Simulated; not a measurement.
# Phonon-limited resistivity of Ti-Pt-Pt-Ti stack of (100) layers, part 3 of 4

Question: is the lattice of Ti-Pt-Pt-Ti stack of (100) layers stable, and if so, what are its coupling constant and resistivity?

DFT PBEsol, scalar-relativistic, plane waves, PAW; PAW set soft_1.

So far. Step 5 (Phonons by linear response: q 2×2×1, k 6×6×1): Among the solved wavevectors the lowest mode, translations apart, is 51 cm⁻¹, so these are real on this k mesh.

### Step 6. Resistivity: q 2×2×1, k 6×6×1, scattering 12×12×1

A first run on coarse meshes.

File input.yaml:

```yaml
crystal:
  lattice:
    - [2.7227743583, 0.0, 0.0]
    - [0.0, 2.7227743583, 0.0]
    - [0.0, 0.0, 35.5600002624]
  atoms:
    - { symbol: Ti, position: [0.0, 0.0, 0.1547313217] }
    - { symbol: Pt, position: [0.5, 0.5, 0.2071222835] }
    - { symbol: Pt, position: [0.0, 0.0, 0.2675683767] }
    - { symbol: Ti, position: [0.5, 0.5, 0.3199593385] }
  periodic: [true, true, false]
kpoints:
  mp_grid: { grid: [6, 6, 1] }
hamiltonian:
  xc: pbesol
  pseudopotentials: { kind: paw, paw: { folder: soft_1 }, xc_functional: pbe }
scf:
  occupations: { method: methfessel_paxton, width: 0.2 }
output:
  eigenvalues: true
phonons:
  method: dfpt
  qmesh: [2, 2, 1]
  temperatures: { t_max: 1000, t_step: 50 }
  qpath:
    path: [[0.0, 0.0, 0.0], [0.0, 0.5, 0.0], [0.5, 0.5, 0.0], [0.0, 0.0, 0.0]]
    npoints: 10
  electrical_resistivity:
    mesh: [12, 12, 1]
    temperatures: [20.0, 50.0, 77.0, 100.0, 150.0, 200.0, 300.0, 400.0, 600.0, 800.0]
  superconductivity: { mesh: [12, 12, 1], eliashberg_equations: false }
  electron_occupations: "off"
```

Run with:

```console
> dft run input.yaml --threads 4 --pin off --max-ram 12288MiB --backend cpu --events-out ev --progress --plain --runs-dir out
```

Numbers of over 12 decimals in the logs are rounded to 6 here.

The log of the run:

```text
[...]
Crystal: 4 atoms, lattice volume = 263.624 Å³
Basis set: ecut = 420 eV, 5251 PW (Γ), exchange–correlation on 40×40×480 points (8 copies of the dense FFT grid, shifted against one another)
Bands: 36, of which v1, the nominal top of the filled ones, is band 30 counted from 1 (29 counted from 0)
Symmetry: 16 space group operations
k-points: 10 of 36 (irreducible under 8 space group operations)
[...]
SCF iter   1: F=—  HF=-29723.361869 eV  |F-HF|=—  |Δ(HF+E_count)|=         —  Δρ=8.78e-2  dr2=6.87e1  ethr=3.10e-3  ⟨swp⟩=12.4  Hψ=2478  notcnv=0
[...]
SCF iter  15: F=-29718.537092 eV  HF=-29718.537092 eV  |F-HF|=1.58e-9  |Δ(HF+E_count)|=   3.45e-9  S|Δr|=    0.00e0  Δρ=4.04e-8  dr2=1.69e-12  ethr=1.00e-12  ⟨swp⟩=17.2  Hψ=2965  notcnv=0
SCF 1 converged in 15 iterations: F = -29718.537092 eV  dr2 = 1.69e-12
[...]
k-points: 10 of 36
SCF iter   1: F=—  HF=-29723.361869 eV  |F-HF|=—  |Δ(HF+E_count)|=         —  Δρ=8.78e-2  dr2=6.87e1  ethr=3.10e-3  ⟨swp⟩=12.4  Hψ=2478  notcnv=0
[...]
SCF iter  15: F=-29718.537092 eV  HF=-29718.537092 eV  |F-HF|=1.38e-9  |Δ(HF+E_count)|=   3.44e-9  S|Δr|=    0.00e0  Δρ=4.01e-8  dr2=1.63e-12  ethr=1.00e-12  ⟨swp⟩=4.1  Hψ=990  notcnv=0
SCF 2 converged in 15 iterations: F = -29718.537092 eV  dr2 = 1.63e-12
[...]
SCF converged after 15 iterations
[...]
Free energy (F): -29718.537092 eV
[...]
Internal energy: -29718.550500 eV  (E = F + TS)
E sigma→0 (E₀):  -29718.540444 eV
Entropy (-TS):   0.013408 eV (3.352 meV/atom)
Fermi energy:    -4.604241 eV
[...]
--- Band table (eV; the first three rows and the last of 10) ---
  k-point 0: bands = [... 26 lower, -6.1430, -5.7366, -5.5445, -5.4698, -5.2769, -4.8514, -4.4585, -4.3029, ... 2 higher]
  k-point 1: bands = [... 26 lower, -5.8845, -5.7610, -5.4594, -5.2009, -5.0607, -5.0272, -4.3961, -4.0170, ... 2 higher]
  k-point 2: bands = [... 26 lower, -6.5416, -5.9660, -5.3105, -5.2189, -4.7540, -4.6323, -3.6171, -3.0694, ... 2 higher]
  k-point 9: bands = [... 26 lower, -4.6749, -4.6749, -4.0395, -4.0395, -3.3084, -3.3084, -2.2114, -2.2114, ... 2 higher]
[...]
ASR residual: 3.369e-5 → 0.000e0 eV/Å²; symmetrization residual: 9.165e-7 eV/Å²
[...]
ASR residual per site (eV/Å²): 2.09e-5 3.32e-5 3.37e-5 2.10e-5
[...]
--- Phonons (arbitrary-q DFPT): 3 irreducible q on the 2×2×1 mesh ---
[...]
interpolated dispersion: 31 rows × 12 modes
[...]
--- Electrical resistivity: potentials and phonons of a 2×2×1 supercell ---
  scattering by harmonic phonons alone, with no dipole-dipole term; scattering by other electrons, impurities, surfaces and spin disorder is left out, and so is spin–orbit coupling
  the resistivity is that of a variational response, whose dependence on the energy is improved iteratively
  tensors lie in the sheet's plane, the Hall coefficient along its normal; that, the resistivity and the plasma energy are of the whole cell, vacuum included; the cell is 35.560 Å high
  at the Fermi level of each mesh (of a tensor half of its trace):
           mesh   spin    states/(eV spin)  plasma energy (eV)         λ      λ_tr    ħω_log (meV)
        12×12×1                     2.5190              2.9782    0.4060    0.4569          18.954
          6×6×1                     2.3699              2.7726    0.4675    0.6830          20.418
          3×3×1                     7.3588              2.1253    0.7216    1.0087          16.879
  resistivity on the deck's mesh, µΩ·cm:
     T (K)       trace/2  mesh converged            xx            yy            zz    lowest order   relaxation time
     20.00     3.7050e-2              no     3.7050e-2     3.7050e-2      0.0000e0       7.7423e-2         4.9555e-2
     50.00      1.7828e0              no      1.7828e0      1.7828e0      0.0000e0        2.6751e0          1.8615e0
     77.00      6.1130e0              no      6.1130e0      6.1130e0      0.0000e0        7.8847e0          6.0212e0
    100.00      1.0867e1              no      1.0867e1      1.0867e1      0.0000e0        1.3184e1          1.0453e1
    150.00      2.1870e1              no      2.1870e1      2.1870e1      0.0000e0        2.5233e1          2.0629e1
    200.00      3.2766e1              no      3.2766e1      3.2766e1      0.0000e0        3.7300e1          3.0742e1
    300.00      5.4536e1              no      5.4536e1      5.4536e1      0.0000e0        6.1589e1          5.1014e1
    400.00      7.6772e1              no      7.6772e1      7.6772e1      0.0000e0        8.6465e1          7.1704e1
    600.00      1.2263e2              no      1.2263e2      1.2263e2      0.0000e0        1.3807e2          1.1422e2
    800.00      1.6964e2              no      1.6964e2      1.6964e2      0.0000e0        1.9166e2          1.5750e2
  sheet resistance at 20 K: 0.1042 Ω
  mean free path at 20 K (of a tensor half of its trace): 7316 nm by what each carries, 5693 by the Fermi surface alone
  Hall coefficient in a weak field at 20 K (along the normal): 2.822e-10 m³/C (how far it moves between the two finest meshes is not known); by each state's relaxation time: 2.750e-10 m³/C; by a constant relaxation time: (none: it, or that of a finer mesh, parts from a neighbouring mesh's by over half of the finer one's)
  sheet resistance at 50 K: 5.014 Ω
[...]
sheet resistance at 77 K: 17.19 Ω
[...]
sheet resistance at 100 K: 30.56 Ω
[...]
sheet resistance at 150 K: 61.50 Ω
[...]
sheet resistance at 200 K: 92.14 Ω
[...]
sheet resistance at 300 K: 153.4 Ω
[...]
sheet resistance at 400 K: 215.9 Ω
[...]
sheet resistance at 600 K: 344.8 Ω
[...]
sheet resistance at 800 K: 477.0 Ω
[...]
the resistivity times a path that all electrons share, by the Fermi surface of the deck's mesh alone (half of the trace): 2.109e-15 Ω·m²
  not converged in the mesh (λ; λ_tr; the resistivity at 20 K by 18.73 %; the resistivity at 50 K by 14.04 %; the resistivity at 77 K by 27.49 %; the resistivity at 100 K by 34.50 %; the resistivity at 150 K by 42.58 %; the resistivity at 200 K by 45.48 %; the resistivity at 300 K by 46.38 %; the resistivity at 400 K by 45.45 %; the resistivity at 600 K by 44.71 %; the resistivity at 800 K by 45.15 %): between neighb [...]
  vibrations of 4 cells: unjudged by the run; compare a larger repeat
  the changes of the potential over all sites missed a rigid shift's by 0.35 % (the site terms' by 0.01 %)
  between the force constants' wavevectors the phonons are obtained by Fourier interpolation alone: phonons.electron_occupations is off
--- Superconductivity: potentials and phonons of a 2×2×1 supercell ---
  pairing by harmonic phonons, in the closed forms alone; spin fluctuations are left out, and so is spin–orbit coupling
           mesh         λ    ħω_log (meV)  μ* declared at (meV)
        12×12×1    0.4060          18.954               21.425
          6×6×1    0.4675          20.418               22.687
          3×3×1    0.7216          16.879               19.151
  λ by the species' shares of the modes' patterns: Ti 0.2506, Pt 0.1555
  transition temperature on the deck's mesh (K), isotropic and anisotropic, restricted to the Fermi surface (FSR) and over the full bandwidth (FBW), and the last with the density of states resolved in a narrower window:
        μ*   McMillan   Allen–Dynes      iso. FSR      iso. FBW    aniso. FSR    aniso. FBW  narrow window
      0.08      1.539         1.565             -             -             -             -              -
      0.10      1.005         1.020             -             -             -             -              -
      0.12      0.604         0.612             -             -             -             -              -
      0.13      0.450         0.456             -             -             -             -              -
      0.14      0.325         0.329             -             -             -             -              -
      0.16      0.150         0.152             -             -             -             -              -
      0.20      0.015         0.015             -             -             -             -              -
  not judged without the Eliashberg equations: between neighbouring meshes, the two finest first, λ moves by 15.13 % and 54.36 %
  vibrations of 4 cells: unjudged by the run; compare a larger repeat
[...]
```

Wall time 3.4 min (4 threads of Arm Neoverse V1, shared host); peak memory 2.6 GiB; 13 min of CPU time.

Numbers from this step:

- cell height: 35.56 Å
- sheet resistance 300K: 153.4 Ω/square, mean in the plane
- resistivity at 300 K: 54.54 μΩ cm, mean of the axes, of the whole cell with its vacuum
- coupling constant λ: 0.406
- density of states at the Fermi level: 2.519 states/eV a spin and cell
- log mean phonon energy ħω_log: 18.95 meV
- transport coupling constant λ_tr: 0.4569, 0.4569, 0 (xx, yy, zz)
- Drude plasma energy: 2.978, 2.978, 0 eV (xx, yy, zz), of the whole cell with its vacuum
- second-moment phonon energy ħω₂: 21.43 meV

Some points of the scattering mesh along the symmetry lines, up to three branches each (those of largest λ), at most 39 rows; the frequencies are those of the scattering step, which can differ from the solved and plainly interpolated ones; single rows converge slowly. Mode couplings:

```
    q1      q2  q3  branch  ħω (meV)     λ_q  half width (meV)
     0  0.3333   0       2      8.92  0.0364            0.0229
     0  0.3333   0      11     30.38  0.0453             0.331
     0  0.3333   0      12     30.57  0.0541               0.4
0.0833     0.5   0       5     15.04  0.0289            0.0517
0.0833     0.5   0       7      17.1  0.0408            0.0945
0.0833     0.5   0       8      17.1  0.0408            0.0945
0.4167     0.5   0       1     15.24  0.0419            0.0771
0.4167     0.5   0       3     16.44    0.11             0.235
0.4167     0.5   0       4     16.44    0.11             0.235
0.3333  0.3333   0       4     17.93  0.0584             0.149
0.3333  0.3333   0      10     30.73  0.0622             0.465
0.3333  0.3333   0      12     31.63  0.0771              0.61
```

Some states were left unconverged by the eigensolver. By its own test the run is not converged in the mesh. λ = 0.406 and 153 Ω per square at 300 K. The run's own test puts 46 % between its two finest meshes on the component of the resistivity at 300 K that moves most, so it is not converged. By the run's own test λ moves by 15 % between its two finest scattering meshes.

### Step 7. Coupling and resistivity: q 3×3×1, k 9×9×1, scattering 12×12×1

The next rung changes the q mesh, which sets the reach of the force constants and couplings; the k mesh of the density and its response; the phonon self-energy between the q points, now taken in.

input.yaml, as its differences from that of step 6:

```diff
@@ -12,3 +12,3 @@
 kpoints:
-  mp_grid: { grid: [6, 6, 1] }
+  mp_grid: { grid: [9, 9, 1] }
 hamiltonian:
@@ -22,3 +22,3 @@
   method: dfpt
-  qmesh: [2, 2, 1]
+  qmesh: [3, 3, 1]
   temperatures: { t_max: 1000, t_step: 50 }
@@ -30,3 +30,2 @@
     temperatures: [20.0, 50.0, 77.0, 100.0, 150.0, 200.0, 300.0, 400.0, 600.0, 800.0]
-  superconductivity: { mesh: [12, 12, 1], eliashberg_equations: false }
-  electron_occupations: "off"
+  superconductivity: { mesh: [12, 12, 1] }
```

The log of the run:

```text
[...]
Crystal: 4 atoms, lattice volume = 263.624 Å³
Basis set: ecut = 420 eV, 5251 PW (Γ), exchange–correlation on 40×40×480 points (8 copies of the dense FFT grid, shifted against one another)
Bands: 36, of which v1, the nominal top of the filled ones, is band 30 counted from 1 (29 counted from 0)
Symmetry: 16 space group operations
k-points: 15 of 81 (irreducible under 8 space group operations)
[...]
gaps at the Fermi level over the full bandwidth under μ* = 0.1, 0.945 K: 0.284 to 0.931 meV
[...]
not converged in the mesh (λ, the transition temperature): between neighbouring meshes, the two finest first, λ moves by 18.70 % and 18.17 % and the anisotropic transition temperature over the full bandwidth at μ* = 0.13 by 110.13 % and 16.54 %; converged means that the two finest part by at most 2.00 % and 5.00 %
  vibrations of 9 cells: unjudged by the run; compare a larger repeat
[...]
[key lines of the parts left out:]
SCF converged after 14 iterations
Free energy (F): -29718.472280 eV
Fermi energy:    -4.592374 eV
```

Run time: 9.3 min. Hardware: 4 threads; peak memory 3.9 GiB.

This step gave:

- zero point energy: 0.1091 eV/cell
- highest frequency, solved or plainly interpolated: 248.9 cm⁻¹
- sheet resistance 300K: 204.2 Ω/square, mean in the plane
- resistivity at 300 K: 72.6 μΩ cm, mean of the axes, of the whole cell with its vacuum
- coupling constant λ: 0.5561
- density of states at the Fermi level: 2.512 states/eV a spin and cell
- log mean phonon energy ħω_log: 13.84 meV
- transport coupling constant λ_tr: 0.6306, 0.6306, 0 (xx, yy, zz)
- Drude plasma energy: 2.983, 2.983, 0 eV (xx, yy, zz), of the whole cell with its vacuum
- second-moment phonon energy ħω₂: 16.15 meV

By its own test the run is not converged in the mesh. λ = 0.556 and 204 Ω per square at 300 K, against 0.406 and 153 in the run with q 2×2×1, k 6×6×1, scattering 12×12×1 (+37.0 % and +33.1 %). N(E_F) moves by -0.3 % and the coupling-weighted phonon energy by -24.6 %; λ goes as N/ω², which would give +75.4 % if the matrix elements stayed. The run's own test puts 55 % between its two finest meshes on the component of the resistivity at 300 K that moves most, more than that change; on the next coarser mesh the mean ρ changes by +40.5 % between the two runs, against +33.1 % on the finest. By the run's own test λ moves by 19 % between its two finest scattering meshes.

### Step 8. Resistivity: phonons at a Fermi–Dirac width of 0.05 eV

The phonons between the solved wavevectors can be interpolated plainly or with the electrons' self-energy, which keeps Kohn anomalies.

input.yaml, as its differences from that of step 7:

```diff
@@ -12,3 +12,3 @@
 kpoints:
-  mp_grid: { grid: [9, 9, 1] }
+  mp_grid: { grid: [6, 6, 1] }
 hamiltonian:
@@ -22,3 +22,3 @@
   method: dfpt
-  qmesh: [3, 3, 1]
+  qmesh: [2, 2, 1]
   temperatures: { t_max: 1000, t_step: 50 }
@@ -30,2 +30,2 @@
     temperatures: [20.0, 50.0, 77.0, 100.0, 150.0, 200.0, 300.0, 400.0, 600.0, 800.0]
-  superconductivity: { mesh: [12, 12, 1] }
+  electron_occupations: { method: fermi_dirac, width: 0.05 }
```

The log of the run:

```text
[the first part of the log is left out]
  E_hartree    = 143783.069425
  E_xc         = -692.924855
  E_vxc        = -832.297668  (∫ρ·V_xc dr)
  E_paw        = -20727.240542  (= ΣΔE_a)
  E_vpaw       = -989.596616  (= ΣTr[D̂ρ^β])
  E_aug_tail   = 0.002027  (compensation charges beyond the density's cutoff)
  E_ewald      = 135684.238771
  E_core_change = 0.852832  (= ΣΔE_core)
  E_smearing   = 0.013408  (= −TS)
  E_closure    = -0.000000  (closes the sum)
  Σ components = -29718.537092   (vs F -29718.537092, Δ=0.00e0)
--- Band table (eV; the first three rows and the last of 10) ---
  k-point 0: bands = ["-103.4486", "-103.4364", "-61.3341", "-61.3340", "-57.6119", "-57.4484", "-57.4320", "-57.4320", "-57.3831", "-57.3831", "-37.8712", "-37.8705", "-37.2663", "-37.2663", "-37.2663", "-37.2663", "-13.8541", "-12.0073", "-10.9641", "-10.0973", "-9.8275", "-9.3848", "-7.5957", "-7.5957", "-7.0863", "-6.1430", "-6.1430", "-5.7366", "-5.5445", "-5.4698", "-5.2769", "-4.8514", "-4.4585", "-4.3029", "-2.7945", "-2.2226"]
  k-point 1: bands = ["-103.4441", "-103.4336", "-61.3117", "-61.3117", "-57.6021", "-57.5192", "-57.4566", "-57.4397", "-57.4224", "-57.3800", "-37.8515", "-37.8511", "-37.4340", "-37.4339", "-37.2518", "-37.2518", "-13.1725", "-11.4740", "-10.3876", "-9.7437", "-9.6480", "-8.8389", "-8.0696", "-7.8299", "-7.4850", "-6.6177", "-5.8845", "-5.7610", "-5.4594", "-5.2009", "-5.0607", "-5.0272", "-4.3961", "-4.0170", "-3.4591", "-2.0194"]
  k-point 2: bands = ["-103.4347", "-103.4286", "-61.2668", "-61.2667", "-57.6628", "-57.6535", "-57.5242", "-57.4568", "-57.4007", "-57.3762", "-37.8123", "-37.8123", "-37.7599", "-37.7597", "-37.2227", "-37.2227", "-11.8801", "-11.0610", "-9.7630", "-9.1910", "-8.9303", "-8.6126", "-7.4772", "-7.4059", "-7.1157", "-7.1017", "-6.5416", "-5.9660", "-5.3105", "-5.2189", "-4.7540", "-4.6323", "-3.6171", "-3.0694", "-2.7827", "-2.3318"]
  k-point 9: bands = ["-103.4137", "-103.4137", "-61.1567", "-61.1567", "-57.7210", "-57.7210", "-57.6441", "-57.6441", "-57.4758", "-57.4758", "-37.8271", "-37.8271", "-37.8270", "-37.8270", "-37.7233", "-37.7233", "-11.1282", "-11.1282", "-10.4426", "-10.4426", "-8.4577", "-8.4577", "-8.2794", "-8.2794", "-4.8204", "-4.8204", "-4.6749", "-4.6749", "-4.0395", "-4.0395", "-3.3084", "-3.3084", "-2.2114", "-2.2114", "-0.6599", "-0.6599"]
--- Phonons (Γ-DFPT): 8 representative perturbations + reference (Σ response iterations 49) ---
  ASR residual: 3.369e-5 → 0.000e0 eV/Å²; symmetrization residual: 9.165e-7 eV/Å²
  The last average, over the group as it would stand without the narrowing to the FFT grids, took up to 3.462e-7 eV/Å² of the zone centre's force constants
  ASR residual per site (eV/Å²): 2.09e-5 3.32e-5 3.37e-5 2.10e-5
  Γ frequencies (cm⁻¹): 0.00 0.00 0.00 51.03 51.03 119.41 137.87 137.87 139.51 139.51 225.50 253.34
--- Phonons (arbitrary-q DFPT): 3 irreducible q on the 2×2×1 mesh ---
  q = [0.0000, 0.0000, 0.0000] (star 1, of the zone-centre solve; hermiticity 1.52e-7, symmetrization 4.85e-12, taken by the last average 2.86e-8): -0.00 0.00 0.00 51.03 51.03 119.41 137.87 137.87 139.51 139.51 225.50 253.34
  q = [0.0000, -0.5000, 0.0000] (star 2, 12 solved perturbations on 16 of 36 k-point pairs; hermiticity 2.19e-8, symmetrization 1.29e-9, taken by the last average 1.15e-8): 87.52 87.52 100.61 100.61 116.02 116.02 138.46 138.46 212.28 212.28 272.47 272.47
  q = [-0.5000, -0.5000, 0.0000] (star 1, 8 solved perturbations in 104 linear systems a pass and spin channel, the states on 16 of 36 k-point pairs; hermiticity 1.14e-8, symmetrization 2.20e-10, taken by the last average 1.18e-8): 122.28 122.28 133.21 133.21 182.68 182.68 188.91 188.91 282.02 282.02 290.87 290.87
  sum rule: each row above includes the acoustic sum rule's correction from the zone centre's row sums; it moved no ω² by more than (0.35 cm⁻¹)²
  mesh force constants: q→R imaginary residual 9.44e-18; ASR residual 3.369e-5 → 0.000e0 eV/Å²; symmetrization residual 1.243e-14 eV/Å²
  interpolated dispersion: 31 rows × 12 modes
  density of states and harmonic sums: on the 24×24×1 q-mesh, interpolated from the force constants of a 2×2×1 supercell (no non-analytic term)
  largest difference from the sums on the solved wave vectors: F 1.09e-1 eV, S 1.73e-4 and C_V 6.42e-5 eV/K
  zero-point energy: 0.119545 eV/cell   skipped modes (ω ≤ 0): 3   left out of the sums: 4.34e-4 of the cell's modes: C_V's classical limit lies that fraction below 3 k_B per atom; for a crystal, a wire or a layer, F and S can be off by more, and a phonons.interpolated_qmesh denser along its periods is the remedy for the sampling
Error: electrical resistivity: the phonon self-energy gives or leaves a mode of imaginary frequency on the scattering mesh, on its own coarse k mesh or nearer the zone's centre than that mesh's first points: phonons.electron_occupations: off takes the phonons by Fourier interpolation alone, which works only if that leaves every mode real on the scattering mesh
The harmonic force constants that this run solved are whole in <dir>
```

The job ended after 4.4 min (4 threads; peak memory 3.7 GiB).

The run ended with an error.

[end of part 3 of 4]

[Logs are printed without paths, hosts, clocks, repeated set-up lines and the standing remarks that a program may print on its own settings, such as how far it seeks lower states.]

[Hosts, paths, dates, database ids (printed as entryN), source tags and the programs' standing remarks are cut or masked in the printed files.]
